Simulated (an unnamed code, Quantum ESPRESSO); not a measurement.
```json
{"subject": "Evanescent states of LiBr, rock salt type, lattice constant set to 5.73 Å", "lattice_ang": [[4.0517, 0.0, 0.0], [0.0, 4.0517, 0.0], [0.0, 0.0, 5.73]], "atoms": [["Li", 0.0, 0.0, 0.0], ["Br", 0.5, 0.5, 0.0], ["Li", 0.5, 0.5, 0.5], ["Br", 0.0, 0.0, 0.5]], "method": "plane-wave DFT, PBE, PseudoDojo norm-conserving pseudopotentials (and 2 further levels or steps)", "program": "Quantum ESPRESSO 7.5 and the unnamed code", "settings_of_one_run": "cutoff 66 Ry, fixed occupations, nbnd 14, SCF threshold 1.00e-9 Ry, dojo-sr-pbe-0.4.1-standard potentials, 6×6×6 k-mesh", "notes": "The structure was built from a prototype and need not be the compound’s stable phase. A semilocal gap is too small, often by a third to a half and by more in narrow-gap crystals, so real barriers decay faster. Spin-orbit coupling is left out; depending on the atoms that carry the levels of interest, it can split and shift them by tens to hundreds of meV.", "results": {"gap_on_the_scf_mesh": "4.46 eV", "smallest_kappa_at_mid_gap_among_the_four_k_points_at_the_zone_centre": "0.352 Å⁻¹", "peak_of_the_smallest_kappa_in_the_stop_band_at_the_zone_centre": "0.355 Å⁻¹", "peak_of_the_smallest_kappa_in_the_stop_band_at_1_over_2_0": "0.405 Å⁻¹", "peak_of_the_smallest_kappa_in_the_stop_band_at_1_over_2_1_over_2": "0.549 Å⁻¹", "peak_of_the_smallest_kappa_in_the_stop_band_at_1_over_4_0": "0.455 Å⁻¹", "energy_of_the_peak_at_the_zone_centre_over_the_highest_filled_level": "2.07 eV", "peak_at_the_zone_centre_by_dft": "0.354 Å⁻¹"}}
```

Wall times in the study that this comes from, which may hold more runs than are used here (PBE, LiBr, 4 atoms):

| program | run | k-mesh | cutoff | hardware | wall time |
| --- | --- | --- | --- | --- | --- |
| unnamed code | SCF and transmission | 6×6×6 | 420 eV | 2 threads of Arm Neoverse N1, overloaded host | 89 s |

Each time is that of one step. Some steps read the files of earlier runs, which need not all be listed here.

[Logs are printed without paths, hosts, clocks, repeated set-up lines and the standing remarks that a program may print on its own settings, such as how far it seeks lower states.]

[Hosts, paths, dates, database ids (printed as entryN), source tags and the programs' standing remarks are cut or masked in the printed files.]

[Maps of the electrostatic potential energy from the unnamed code leave out the sawtooth potential of an applied field or a dipole correction, so their vacuum need not be flat; planar profiles and work functions include it.]
